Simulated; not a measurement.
# Honeycomb CdO monolayer in a perpendicular field

Wanted: the out-of-plane response of the honeycomb CdO monolayer. A positive field points along +c.

Calculated with an electronic-structure code; plane-wave DFT, PBE-D3(BJ), built-in PAW.

### 1. Set-up

The cell holds 2 atoms: 1 O and 1 Cd. Its edges and angles: a = 3.680 Å, b = 3.680 Å, c = 31.000 Å, α = 90.0°, β = 90.0°, γ = 120.0°. Vacuum lies along c.

### 2. Relaxation

The starting cell is a guess, so the in-plane lattice and the atoms are relaxed first, with the slab cut off from its images along the normal.

Input file input.yaml:

```yaml
crystal:
  lattice:
    - [3.68, 0.0, 0.0]
    - [-1.84, 3.1869734859, 0.0]
    - [0.0, 0.0, 31.0]
  atoms:
    - { symbol: O, position: [0.6666666667, 0.3333333333, 0.5] }
    - { symbol: Cd, position: [0.3333333333, 0.6666666667, 0.5] }
  periodic: [true, true, false]
kpoints:
  mp_grid: { grid: [12, 12, 1] }
hamiltonian:
  xc: pbe
  dispersion: d3bj
scf:
  occupations: { method: fermi_dirac, width: 0.05 }
  convergence: { dr2_threshold: 1.0e-09 }
relax:
  f_tol: 0.004
  max_steps: 90
  cell: {}
output:
  write_potential: true
  write_density: true
  volumetric_format: npy
```

Launch:

```
dft run input.yaml --threads 2 --pin off --max-ram 3072MiB --backend cpu --events-out ev --progress --plain --runs-dir out
```

Numbers of over 12 decimals in the logs are rounded to 6 here.

The program printed:

```text
Warning: relax.cell: scf.convergence.dr2_threshold = 1e-9 eV is looser than the 2e-10 eV advised for a relaxation that steers and ends on the stress (1e-10 eV for each atom of the cell: 2). What an SCF threshold leaves in a stress goes as its square root, and in the free energy as the threshold itself, and one threshold admits the most on a small cell: [figures from the program's tests cut] Set scf.convergence.dr2_threshold to 2e-10 eV or tighter. The threshold is an SCF's pass mark: one that does not reach it within its budget of iterations ends unconverged, or closes short of it on a stop that the run arms, and scf.convergence.dr2_threshold's page says what that costs each kind of run
Engine: dft, x86_64-unknown-linux-gnu
Pseudopotentials: kind: paw
Pseudopotential: O, paw, valence charge 6, recommended cutoff 420 eV (normal), O.paw
Pseudopotential: Cd, paw, valence charge 20, recommended cutoff 420 eV (normal), Cd.paw
Functional definition: PBE
  parameter kappa = 0.804
  parameter beta = 0.066725
  exchange = pbe_x(kappa = kappa, mu = beta*pi^2/3)
  correlation = pbe_c(beta = beta)
Crystal: 2 atoms, lattice volume = 363.570 Å³
Basis set: ecut = 420 eV, 7087 PW (Γ), exchange–correlation on 50×50×432 points (8 copies of the dense FFT grid, shifted against one another)
Bands: 17, of which v1, the nominal top of the filled ones, is band 13 counted from 1 (12 counted from 0)
Symmetry: 12 space group operations
Space group: P-6m2 (ITA 187), of the structure as read, at distance tolerance 7.1e-5 Å
k-points: 19 of 144 (time reversal used)
Non-local potential: O, projectors of the file, l = 0: 2, l = 1: 2, l = 2: 1
Non-local potential: Cd, projectors of the file, l = 0: 3, l = 1: 2, l = 2: 2, l = 3: 1
PAW form: soft (Blöchl's): semilocal exchange-correlation on the pseudo side does not see the compensation charge
PAW one-centre angular grid: O, 110 points (default); XC on 64 Gauss nodes
PAW one-centre angular grid: Cd, 590 points (default); XC on 64 Gauss nodes
Initial density: superposition of atomic densities (neutral atoms: chi_scale 0, normalization atom), corrected by the library's trained network
Initial wavefunctions: pseudopotential atomic-orbital guess
Functional: x = pbe(κ = 0.804, μ = 0.219515), c = pbe(β = 0.066725)
SCF iter   1: F=—  HF=-8821.077970 eV  |F-HF|=—  |Δ(HF+E_count)|=         —  Δρ=1.47e-3  dr2=4.11e-3  ethr=1.77e-3  ⟨swp⟩=8.1  Hψ=2036  notcnv=0
preconditioner: auto → none  [insulator: Δε(μ)=0.768 eV  Ē_g=11.599 eV  σ=0.050 eV  W_gap=1.00  n_scr=16 (ndim 8)  ℏωp=8.3 eV  f_vac=0.868  D(μ)=0.00/eV (n_scr^D=0)  ε∞_Penn≈1.5]
SCF iter   2: F=—  HF=-8821.078344 eV  |F-HF|=—  |Δ(HF+E_count)|=   3.74e-4  Δρ=5.63e-4  dr2=5.98e-4  ethr=1.58e-5  ⟨swp⟩=3.6  Hψ=898  notcnv=0
SCF iter   3: F=—  HF=-8821.078921 eV  |F-HF|=—  |Δ(HF+E_count)|=   5.77e-4  Δρ=3.41e-4  dr2=4.02e-4  ethr=2.30e-6  ⟨swp⟩=3.5  Hψ=662  notcnv=0
SCF iter   4: F=—  HF=-8821.078903 eV  |F-HF|=—  |Δ(HF+E_count)|=   1.77e-5  Δρ=1.10e-4  dr2=4.59e-5  ethr=1.55e-6  ⟨swp⟩=2.7  Hψ=574  notcnv=0
SCF iter   5: F=—  HF=-8821.078947 eV  |F-HF|=—  |Δ(HF+E_count)|=   4.41e-5  Δρ=2.47e-5  dr2=1.30e-6  ethr=1.77e-7  ⟨swp⟩=3.4  Hψ=655  notcnv=0
SCF iter   6: F=—  HF=-8821.079008 eV  |F-HF|=—  |Δ(HF+E_count)|=   6.05e-5  Δρ=1.93e-5  dr2=9.61e-7  ethr=5.00e-9  ⟨swp⟩=2.8  Hψ=686  notcnv=0
SCF iter   7: F=—  HF=-8821.079008 eV  |F-HF|=—  |Δ(HF+E_count)|=   1.31e-7  Δρ=2.81e-6  dr2=1.95e-8  ethr=3.70e-9  ⟨swp⟩=2.2  Hψ=418  notcnv=0
SCF iter   8: F=-8821.079008 eV  HF=-8821.079008 eV  |F-HF|=5.07e-10  |Δ(HF+E_count)|=   7.22e-9  Δρ=5.54e-7  dr2=6.89e-10  ethr=3.85e-12  ⟨swp⟩=9.1  Hψ=2535  notcnv=0
SCF 1 converged in 8 iterations: F = -8821.079008 eV  dr2 = 6.89e-10
  greatest PAW one-centre occupation: 1.000 electrons in one spin orbital (limit 2), on the Cd atom at site 1 (counted from 0), in its partial waves of l = 0
relax step   1: F+E_penalty+E_count = -8821.07900787 eV  Δ(F+E_penalty+E_count) = +0.000e0 eV  max|allowed force component| = 1.654e-16 eV/Å  Δτ_max = 0.0000 Å  P = -0.670 N/m  Ω = 363.570 Å³  fix = [c, alpha, beta]  reactions: c -0.000 N/m  (8 SCF iters, accepted)
Crystal: 2 atoms, lattice volume = 360.901 Å³
Basis set: ecut = 420 eV, 7015 PW (Γ), exchange–correlation on 50×50×432 points (8 copies of the dense FFT grid, shifted against one another)
Initial density: handed on by an earlier stage of this run
Initial wavefunctions: those handed on with the density
iter 1 solved again at ethr=4.02e-6 eV; its pass at ethr=3.10e-3 eV (dr2=1.05e-3 eV) is discarded
SCF iter   1: F=—  HF=-8821.082220 eV  |F-HF|=—  |Δ(HF+E_count)|=         —  Δρ=4.62e-4  dr2=8.30e-4  ethr=4.02e-6  ⟨swp⟩=3.1  Hψ=1948  notcnv=0
preconditioner: auto → none  [insulator: Δε(μ)=0.827 eV  Ē_g=11.737 eV  σ=0.050 eV  W_gap=1.00  n_scr=16 (ndim 8)  ℏωp=8.3 eV  f_vac=0.865  D(μ)=0.00/eV (n_scr^D=0)  ε∞_Penn≈1.5]
SCF iter   2: F=—  HF=-8821.082263 eV  |F-HF|=—  |Δ(HF+E_count)|=   4.27e-5  Δρ=5.46e-4  dr2=9.90e-4  ethr=3.19e-6  ⟨swp⟩=2.8  Hψ=542  notcnv=0
SCF iter   3: F=—  HF=-8821.082050 eV  |F-HF|=—  |Δ(HF+E_count)|=   2.13e-4  Δρ=6.31e-5  dr2=6.79e-6  ethr=3.19e-6  ⟨swp⟩=2.3  Hψ=460  notcnv=0
SCF iter   4: F=—  HF=-8821.082067 eV  |F-HF|=—  |Δ(HF+E_count)|=   1.72e-5  Δρ=8.51e-6  dr2=1.47e-7  ethr=2.61e-8  ⟨swp⟩=2.9  Hψ=603  notcnv=0
SCF iter   5: F=—  HF=-8821.082133 eV  |F-HF|=—  |Δ(HF+E_count)|=   6.53e-5  Δρ=2.52e-6  dr2=1.23e-8  ethr=5.65e-10  ⟨swp⟩=3.2  Hψ=671  notcnv=0
SCF iter   6: F=—  HF=-8821.082133 eV  |F-HF|=—  |Δ(HF+E_count)|=   8.35e-9  Δρ=7.09e-7  dr2=1.78e-9  ethr=4.72e-11  ⟨swp⟩=2.7  Hψ=547  notcnv=0
SCF iter   7: F=-8821.082133 eV  HF=-8821.082133 eV  |F-HF|=6.00e-11  |Δ(HF+E_count)|=  6.02e-10  Δρ=8.97e-8  dr2=2.03e-11  ethr=3.85e-12  ⟨swp⟩=8.8  Hψ=1909  notcnv=0
SCF 2 converged in 7 iterations: F = -8821.082133 eV  dr2 = 2.03e-11
relax step   2: F+E_penalty+E_count = -8821.08213256 eV  Δ(F+E_penalty+E_count) = -3.125e-3 eV  max|allowed force component| = 1.064e-16 eV/Å  Δτ_max = 0.0000 Å  P = -0.260 N/m  Ω = 360.901 Å³  energy of the carried Pulay correction = +6.152e-4 eV  fix = [c, alpha, beta]  reactions: c -0.000 N/m  (7 SCF iters, accepted)
Crystal: 2 atoms, lattice volume = 359.221 Å³
Basis set: ecut = 420 eV, 6895 PW (Γ), exchange–correlation on 50×50×432 points (8 copies of the dense FFT grid, shifted against one another)
iter 1 solved again at ethr=1.63e-6 eV; its pass at ethr=3.10e-3 eV (dr2=4.24e-4 eV) is discarded
SCF iter   1: F=—  HF=-8821.082945 eV  |F-HF|=—  |Δ(HF+E_count)|=         —  Δρ=2.96e-4  dr2=3.37e-4  ethr=1.63e-6  ⟨swp⟩=3.1  Hψ=1924  notcnv=0
preconditioner: auto → none  [insulator: Δε(μ)=0.818 eV  Ē_g=11.748 eV  σ=0.050 eV  W_gap=1.00  n_scr=16 (ndim 8)  ℏωp=8.3 eV  f_vac=0.865  D(μ)=0.00/eV (n_scr^D=0)  ε∞_Penn≈1.5]
SCF iter   2: F=—  HF=-8821.082970 eV  |F-HF|=—  |Δ(HF+E_count)|=   2.46e-5  Δρ=3.49e-4  dr2=4.00e-4  ethr=1.30e-6  ⟨swp⟩=2.3  Hψ=507  notcnv=0
SCF iter   3: F=—  HF=-8821.082882 eV  |F-HF|=—  |Δ(HF+E_count)|=   8.77e-5  Δρ=3.84e-5  dr2=2.38e-6  ethr=1.30e-6  ⟨swp⟩=2.3  Hψ=461  notcnv=0
SCF iter   4: F=—  HF=-8821.082951 eV  |F-HF|=—  |Δ(HF+E_count)|=   6.94e-5  Δρ=8.98e-6  dr2=1.88e-7  ethr=9.14e-9  ⟨swp⟩=3.0  Hψ=623  notcnv=0
SCF iter   5: F=—  HF=-8821.082951 eV  |F-HF|=—  |Δ(HF+E_count)|=   3.36e-9  Δρ=1.69e-6  dr2=4.79e-9  ethr=7.24e-10  ⟨swp⟩=3.0  Hψ=589  notcnv=0
SCF iter   6: F=-8821.082951 eV  HF=-8821.082951 eV  |F-HF|=4.67e-10  |Δ(HF+E_count)|=   4.72e-9  Δρ=5.09e-7  dr2=6.74e-10  ethr=3.85e-12  ⟨swp⟩=9.9  Hψ=2074  notcnv=0
SCF 3 converged in 6 iterations: F = -8821.082951 eV  dr2 = 6.74e-10
relax step   3: F+E_penalty+E_count = -8821.08295120 eV  Δ(F+E_penalty+E_count) = -8.186e-4 eV  max|allowed force component| = 1.237e-16 eV/Å  Δτ_max = 0.0000 Å  P = +0.008 N/m  Ω = 359.221 Å³  energy of the carried Pulay correction = +1.005e-3 eV  fix = [c, alpha, beta]  reactions: c +0.000 N/m  (6 SCF iters, accepted)
Initial wavefunctions: pseudopotential atomic-orbital guess (no wavefunctions were taken with the density)
iter 1 solved again at ethr=8.51e-7 eV; its pass at ethr=3.10e-3 eV (dr2=2.21e-4 eV) is discarded
SCF iter   1: F=—  HF=-8821.081920 eV  |F-HF|=—  |Δ(HF+E_count)|=         —  Δρ=2.58e-5  dr2=3.89e-7  ethr=8.51e-7  ⟨swp⟩=4.8  Hψ=3267  notcnv=0
eigensolver tolerance schedule: the retry pair's looser diagonalisation over-reported the residual by 567.56 of it (diagonalisation noise at 0.18 of the residual, at the tolerance the schedule requests for it); recorded, not acted on — ethr = c·dr2/N_el stays at c = 1.0e-1
preconditioner: auto → none  [insulator: Δε(μ)=0.805 eV  Ē_g=11.737 eV  σ=0.050 eV  W_gap=1.00  n_scr=16 (ndim 8)  ℏωp=8.3 eV  f_vac=0.865  D(μ)=0.00/eV (n_scr^D=0)  ε∞_Penn≈1.5]
SCF iter   2: F=—  HF=-8821.082003 eV  |F-HF|=—  |Δ(HF+E_count)|=   8.36e-5  Δρ=1.34e-5  dr2=2.77e-7  ethr=1.50e-9  ⟨swp⟩=3.4  Hψ=738  notcnv=0
SCF iter   3: F=—  HF=-8821.082003 eV  |F-HF|=—  |Δ(HF+E_count)|=   1.09e-7  Δρ=9.22e-6  dr2=1.43e-7  ethr=1.07e-9  ⟨swp⟩=2.0  Hψ=494  notcnv=0
SCF iter   4: F=—  HF=-8821.082004 eV  |F-HF|=—  |Δ(HF+E_count)|=   2.61e-8  Δρ=1.95e-6  dr2=5.43e-9  ethr=5.50e-10  ⟨swp⟩=2.9  Hψ=547  notcnv=0
SCF iter   5: F=-8821.082004 eV  HF=-8821.082004 eV  |F-HF|=4.73e-10  |Δ(HF+E_count)|=   2.29e-9  Δρ=6.02e-7  dr2=3.24e-10  ethr=3.85e-12  ⟨swp⟩=11.1  Hψ=2602  notcnv=0
SCF 4 converged in 5 iterations: F = -8821.082004 eV  dr2 = 3.24e-10
relax step   4: F+E_penalty+E_count = -8821.08200351 eV  Δ(F+E_penalty+E_count) = +9.477e-4 eV  max|allowed force component| = 1.422e-16 eV/Å  Δτ_max = 0.0000 Å  P = -0.007 N/m  Ω = 359.221 Å³  fix = [c, alpha, beta]  reactions: c -0.000 N/m  stress off target by 6.68e-3 N/m on what of the cell is left free  SCF on the basis re-selected at this cell (its energy is not comparable with the rows above)  (5 SCF iters)
basis re-selected at this cell: Δ(F+E_penalty+E_count) = +9.477e-4 eV, ΔP = -0.015 N/m vs the last step (what re-selecting the basis moved, of the pressure what is left beyond the Pulay correction that the steps carried, after the strain that the cell walked since its last selection, with what the two solves' SCF thresholds leave and, on support functions, any second-order correction that the steps lacked; it is no m [...]
WARN: The output density's exchange-correlation potential varies sharply where the density is thin. Do not read a vacuum level from v_tot or v_xc, or from such a field of the output density. On a cell that repeats whose density bears no net charge and no dipole along the vacuum's axis use v_es (v_loc + v_h of the components); under efield.dipole_correction with no amplitude use v_es + v_field, which holds any externa [...]
SCF converged after 5 iterations
Free energy (F): -8821.082004 eV
Harris-Foulkes:  -8821.082004 eV  (|F-HF|=4.73e-10)
Internal energy: -8821.081997 eV  (E = F + TS)
E sigma→0 (E₀):  -8821.082000 eV
Entropy (-TS):   -0.000007 eV (-0.003 meV/atom)
Fermi energy:    -4.594701 eV
--- Per-component energies (eV) ---
  E_band       = -811.209326
  E_kinetic    = 677.834611
  E_local      = -41716.504615  (includes V_loc(G=0)·N_el)
  E_nonlocal   = 82.959798
  E_hartree    = 20517.653626
  E_xc         = -249.088754
  E_vxc        = -313.755892  (∫ρ·V_xc dr)
  E_paw        = -4242.061085  (= ΣΔE_a)
  E_vpaw       = -577.052964  (= ΣTr[D̂ρ^β])
  E_aug_tail   = 0.002406  (compensation charges beyond the density's cutoff)
  E_ewald      = 16108.301100
  E_disp       = -0.179084  (pairwise vdW)
  E_smearing   = -0.000007  (= −TS)
  E_closure    = -0.000000  (closes the sum)
  Σ components = -8821.082004   (vs F -8821.082004, Δ=0.00e0)
--- Forces (eV/Å), atoms counted from 1 ---
  atom   1  O      0.00000000     0.00000000     0.00000000
  atom   2  Cd     0.00000000    -0.00000000     0.00000000
  max |Σ_I F_I| component: 2.34e-16 eV/Å
--- 2D stress c σ (N/m, compression-positive) ---
       -0.006680      -0.000000       0.000000
       -0.000000      -0.006680       0.000000
        0.000000       0.000000      -0.000000
  P = ½ c Tr σ = -0.0067 N/m
--- Band table (eV; the first three rows and the last of 19) ---
  k-point 0: bands = [... 9 lower, -11.4433, -6.8104, -5.0224, -5.0224, -4.2178, -0.9587, -0.0972, 0.2056]
  k-point 1: bands = [... 9 lower, -11.4278, -6.7368, -5.4641, -5.1265, -3.7853, -0.8957, 0.0119, 0.3053]
  k-point 2: bands = [... 9 lower, -11.3867, -6.5356, -6.1901, -5.4099, -3.0746, -0.7107, 0.3369, 0.6048]
  k-point 18: bands = [... 9 lower, -10.8025, -8.2700, -7.8754, -5.5749, 0.8326, 1.0906, 2.5277, 3.2683]
  the weakly bound empty levels are not read free of the cell's end (no_gap_told)
--- Relaxed structure (3 steps of the walk, 3 accepted, 1 SCFs on fresh bases) ---
  F+E_penalty+E_count = -8821.08200351 eV   max|allowed force component| = 1.422e-16 eV/Å   (the final SCF, on the basis selected at the relaxed cell)
  cell:  # Å, volume = 359.2212 Å³
    - [3.657925, 0.0, 0]
    - [-1.828963, 3.167856, 0]
    - [0, 0, 31.0]
  atoms:
    - { symbol: O, position: [0.666667, 0.333333, 0.5] }
    - { symbol: Cd, position: [0.333333, 0.666667, 0.5] }
```

It took 48 s on 2 threads of Intel Xeon at 2.50GHz (Skylake/Cascade Lake), shared host; peak memory 0.56 GiB.

Relaxation path:

| step | energy less that of the first step (eV) | largest force component (eV/Å) | volume (Å³) |
| --- | --- | --- | --- |
| 1 | 0.0000 | 0.0000 | 363.57 |
| 2 | -0.0031 | 0.0000 | 360.90 |
| 3 | -0.0039 | 0.0000 | 359.22 |
| 4* | -0.0030 | 0.0000 | 359.22 |

Relaxation steps marked * repeat the geometry before them on a plane-wave basis chosen anew for their cell, so energy and pressure can jump there.

Forces are held to the 12 operations that the run works with; a distortion that breaks them can't arise in this run.

| cell as run | before | after | change |
| --- | --- | --- | --- |
| a (Å) | 3.680 | 3.658 | -0.6 % |
| b (Å) | 3.680 | 3.658 | -0.6 % |

Final coordinates:

```xyz
2
Lattice="3.6579 0.0000 0.0000 -1.8290 3.1679 0.0000 0.0000 0.0000 31.0000" Properties=species:S:1:pos:R:3
O     1.8290    1.0560   15.5000
Cd    0.0000    2.1119   15.5000
```

The lattice constant a goes from 3.680 to 3.658 Å.

(Part 1 of 2 ends here.)

[Logs are printed without paths, hosts, clocks, repeated set-up lines and the standing remarks that a program may print on its own settings, such as how far it seeks lower states.]

[Hosts, paths, dates, database ids (printed as entryN), source tags and the programs' standing remarks are cut or masked in the printed files.]

[Maps of the electrostatic potential energy from the program leave out the sawtooth potential of an applied field or a dipole correction, so their vacuum need not be flat; planar profiles and work functions include it.]
